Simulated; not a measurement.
# Gate voltage, geometric capacitance and quantum capacitance of an electron-charged 1T-SnS₂ monolayer

A gate only a few ångströms from a semiconducting sheet can draw in more than 10¹³ electrons per cm². At such distances two things set the voltage needed: the field between gate and sheet, and the filling of the semiconductor's bands. For a 1T-SnS₂ monolayer facing one gate across vacuum, how large are the two capacitances, and what change of gate voltage raises the electron density from n₁ to n₂? The gate distance, the electronic temperature and the two densities are chosen settings of the charged runs, not results, although the table marks them "computed".

| quantity | symbol | value | unit | origin |
| --- | --- | --- | --- | --- |
| distance from the outermost atoms to the gate's charge plane | g | 5.000 | Å | computed [1] |
| distance between the sheet's outer atomic planes | t | 2.968 | Å | computed [1] |
| dipole of a cell per unit field along the normal, free 1T-SnS₂ monolayer, atoms held, small fields | α_a | 0.3075 | e Å²/V | computed [2] |
| area of its cell | A_a | 11.63 | Å² | computed [2] |
| electronic temperature of the charged runs, k_BT | k_BT | 0.02585 | eV | computed [1] |
| lower density of electrons | n_1 | 1.000×10¹³ | cm⁻² | computed [1] |
| higher density | n_2 | 3.000×10¹³ | cm⁻² | computed [1] |
| valleys at M | g_v | 3 | – | from the symmetry of the zone |
| step in k from the conduction edge at M, first direction | q_x | 0.06187 | 1/Å | computed [1] |
| change of the band energy over it | δ_x | 0.01910 | eV | computed [1] |
| step in k from the conduction edge at M, second direction | q_y | 0.03572 | 1/Å | computed [1] |
| change of the band energy over it | δ_y | 0.01900 | eV | computed [1] |
| distance of the next valley of that band from the edge, along the path | Δ_next | 0.86 | eV | computed [1] |

[1] Computed: unnamed code, plane-wave DFT, PBE-D3(BJ), built-in PAW; PAW set soft_1.

[2] Computed: unnamed code, plane-wave DFT, PBE-D3(BJ), built-in PAW; response to a field along the normal, atoms held; PAW set soft_1.

Constants: ħ^2/2m_0 = 3.81 eV Å²; e = 1.6022×10⁻¹⁹ C; ε_0 = 8.8542×10⁻¹² F/m.

## A student's solution (contains a mistake)

The conduction edge lies at M and has different curvatures in two directions. The density-of-states mass is

m = √(m_x m_y), with m_i = (ħ²/2m₀) q_i²/δ_i in units of m₀

m = 3.81 × 0.06187 × 0.03572 / √(0.01910 × 0.01900) = 0.442 m₀

With both spins, the density of states is

D = m/(πħ²) = 0.442/(2π × 3.81) × 10¹⁶ = 1.846×10¹⁴ eV⁻¹ cm⁻²

and C_q = e²D is about 30 µF/cm².

For the geometric part I use ε₀ = 0.005526 e/(V Å), which is 8.8542×10⁻¹² F/m divided by 1.6022×10⁻¹⁹ C and by 10¹⁰ Å/m:

ℓ = α_a/(ε₀A_a) = 0.3075/(0.005526 × 11.63) = 4.785 Å

d_v = g + t/2 − ℓ/2 = 5.000 + 2.968/2 − 4.785/2 = 4.092 Å

C_g = ε₀/d_v = 8.8542×10⁻¹²/(4.092×10⁻¹⁰) F/m² = 2.164 µF/cm²

The Fermi levels follow from μ = k_BT ln[exp(n/Dk_BT) − 1]:

μ₁ = 0.02585 × ln[exp(1.000×10¹³/(1.846×10¹⁴ × 0.02585)) − 1] = 0.0508 eV

μ₂ = 0.02585 × ln[exp(3.000×10¹³/(1.846×10¹⁴ × 0.02585)) − 1] = 0.162 eV

The field takes 3.204×10⁻⁶/(2.164×10⁻⁶) = 1.481 V and the bands take about 0.11 V, so the gate voltage must change by about 1.6 V.

## Three pockets fill together

*Tutor's comments.* The mass and the geometric capacitance are right. The density of states counts one valley where there are three. A hexagonal zone has six M points on its edges, each shared with a neighbouring zone, which leaves three distinct ones. Symmetry gives them the same energy, so they fill together. The next valley of the band is 0.86 eV higher and stays empty.

The units cannot reveal the slip, and the final voltage hardly shows it, because the field takes most of that voltage. The Fermi level does show it: in the degenerate limit it rises three times too fast. A sketch of the occupied pockets in the zone would have been enough to catch it.

## From the gate voltage to two capacitances

The gate voltage moves the electrostatic potential of the monolayer and also its Fermi level against the bands. In magnitude,

dV = e dn/C_g + dμ/e

With a single gate, the carriers' field E = en/ε₀ runs to one side only. The first approximation places the carriers on the mid-plane. Without screening, the potential drop to the gate would be E(g + t/2). A free sheet in a field E carries the dipole α_aE per cell, which takes ℓE off the drop across it. Here the field crosses only half the monolayer, so half of ℓ is taken off, which gives the d_v used above.

The second approximation is a rigid, parabolic band, with μ counted from its edge. Up to the energy μ, each valley occupies an ellipse of area 2πmμ/ħ² in k-space. Multiplying by g_s g_v/(2π)² and dividing by μ gives a constant density of states:

D = g_s g_v m/(2πħ²) = g_v m/(πħ²), for g_s = 2

Filling it with the Fermi function gives

n = D k_BT ln[1 + exp(μ/k_BT)]

which inverts to the student's expression for μ. When n is much larger than Dk_BT, dμ/dn tends to 1/D. The bands then act as a capacitance C_q = e²D in series with C_g:

1/C = 1/C_g + 1/C_q

## The Fermi level with all three valleys

D = 3 × 0.442/(2π × 3.81) × 10¹⁶ = 5.539×10¹⁴ eV⁻¹ cm⁻²

C_q = 1.6022×10⁻¹⁹ × 5.539×10¹⁴ × 10⁶ = 88.7 µF/cm²

The thermal scale is Dk_BT = 1.432×10¹³ cm⁻². The lower density is below it, so the finite-temperature formula is needed:

μ₁ = 0.02585 × ln[exp(0.6984) − 1] = 2.71×10⁻⁴ eV

μ₂ = 0.02585 × ln[exp(2.095) − 1] = 0.0508 eV

This μ₂ equals the student's μ₁, as it must: three valleys holding n₂ = 3n₁ are each as full as one valley holding n₁.

The change of gate voltage is

ΔV = e(n₂ − n₁)/C_g + (μ₂ − μ₁)/e

ΔV = 3.204×10⁻⁶/(2.164×10⁻⁶) + 0.05053 = 1.531 V

and the mean capacitance over the interval is

C = e(n₂ − n₁)/ΔV = 3.204×10⁻⁶/1.531 F/cm² = 2.093 µF/cm²

| quantity | model | reference value | unit | model less reference |
| --- | --- | --- | --- | --- |
| change of gate voltage; reference: self-consistent runs of the charged sheet with explicit gate | 1.531 | 1.500 (a) | V | +0.031 (+2.1 %) |
| mean capacitance | 2.093 | 2.136 (a) | µF/cm² | −0.043 (−2.0 %) |
| geometric capacitance alone, for contrast | 2.164 | 2.136 (a) | µF/cm² | +0.028 (+1.3 %) |

(a) Full calculation, as in [1].

## The Fermi level rises less than rigid bands predict

The reference is a set of self-consistent PBE-D3(BJ) calculations of the charged sheet with an explicit gate. The estimate of the voltage is 0.031 V too high, or 2.1 %.

Most of the miss shows up in the Fermi level, measured against the vacuum level on the side away from the gate. Between the two densities it rises there only about half as much in the full calculation as in the model. The model keeps the conduction edge fixed against that vacuum level and counts μ from the edge. A smaller rise can therefore mean that the edge itself sinks as charge is added; it does not show that the valleys fill differently from rigid bands. The distance of the Fermi level from the edge in the charged monolayer is left out of this comparison. Two effects missing from the model can lower the edge, and with it the voltage.

The first can be argued from the orbitals. The conduction edge of SnS₂ is built from tin s and sulfur p states, so the carriers do not all sit on the mid-plane. Take the gate to be above the monolayer, and suppose half of the carriers sit on the two sulfur planes, a quarter on each. Without screening, the field is then 1/4 of its full value in the lower half of the monolayer and 3/4 in the upper half. Averaging the potential over the carriers weights each half once more by the share of carriers below it. The length t/2 therefore shrinks by the factor 1/16 + 9/16 = 5/8, a loss of roughly 0.6 Å before screening. The monolayer screens strongly, however: in the full calculation only about 6 % of an applied field remains in its middle. The net shortening is then a few hundredths of an ångström, which lowers the voltage by roughly 0.01 V. The sign is right, but with these assumed shares the effect covers only part of the miss.

The second is exchange and correlation among the added carriers. They can pull the conduction edge down as the density grows, and this needs no change in how the valleys fill above it. How much of the rest is due to them is not worked out here.

The geometric capacitance alone comes closer to the reference, at +1.3 %. This is no argument for dropping the band term. Filling the valleys does raise the Fermi level against the conduction edge. The geometric capacitance alone leaves out both this rise and the effects that lower the voltage, and the two omissions partly cancel.

## The polarisability matters more than the mass

With the gate distance fixed, the voltage depends strongly on the polarisability α_a. The field's share of the voltage is proportional to d_v, from which ℓ/2 ∝ α_a is subtracted. One per cent more α_a shortens d_v by about 0.6 %. An error of 3 % in α_a would therefore change the voltage by about 0.03 V. Atoms free to move would add to α_a and lower the voltage further.

The mass matters far less. With x = n/(Dk_BT), the formula for μ gives

dΔV/d(ln m) = −(k_BT/e) [x₂/(1 − e^(−x₂)) − x₁/(1 − e^(−x₁))]

The bracket is close to 1 here, so a mass 10 % larger lowers ΔV by only 2 to 3 mV. For the same reason, the agreement in total voltage is a weak test of C_q.

The model fails in general when the added charge shifts the conduction edge, when the gate field reshapes the carriers' orbitals or when the filling reaches energies where the band is no longer parabolic. In SnS₂ at these densities, the model overstates the rise of the Fermi level against the vacuum behind the monolayer, but the total voltage changes little, because the field takes most of it.

Wall times in the study that this comes from, which may hold more runs than are used here (PBE-D3(BJ), SnS2, 3 atoms, cutoff 420 eV), on shared hosts:

| run | charge | k-mesh | hardware | runs | wall time |
| --- | --- | --- | --- | --- | --- |
| SCF, bands and DOS | 0 | 18×18×1 | 2 threads of Arm Neoverse V2 | 1 | 13 s |
| SCF and bands | 0 | 18×18×1 | 2 threads of Arm Neoverse V2 | 2 | 14 s each |
| SCF, bands and DOS | 0 | 48×48×1 | 4 threads of Arm Neoverse V1 | 1 | 71 s |
| SCF | -0.01163 | 48×48×1 | 4 threads of Arm Neoverse V1 | 1 | 64 s |
| SCF | -0.034891 | 48×48×1 | 4 threads of Arm Neoverse V1 | 1 | 61 s |
| SCF | -0.069781 | 48×48×1 | 4 threads of Arm Neoverse V1 | 1 | 60 s |
| SCF | -0.116302 | 48×48×1 | 4 threads of Arm Neoverse V1 | 1 | 62 s |
| SCF | +0.01163 | 48×48×1 | 4 threads of Arm Neoverse V1 | 1 | 61 s |
| SCF | +0.034891 | 48×48×1 | 4 threads of Arm Neoverse V1 | 1 | 68 s |
| SCF, bands and DOS | +0.069781 | 48×48×1 | 4 threads of Arm Neoverse V1 | 1 | 71 s |
| SCF, bands and DOS | +0.116302 | 48×48×1 | 4 threads of Arm Neoverse V1 | 1 | 71 s |
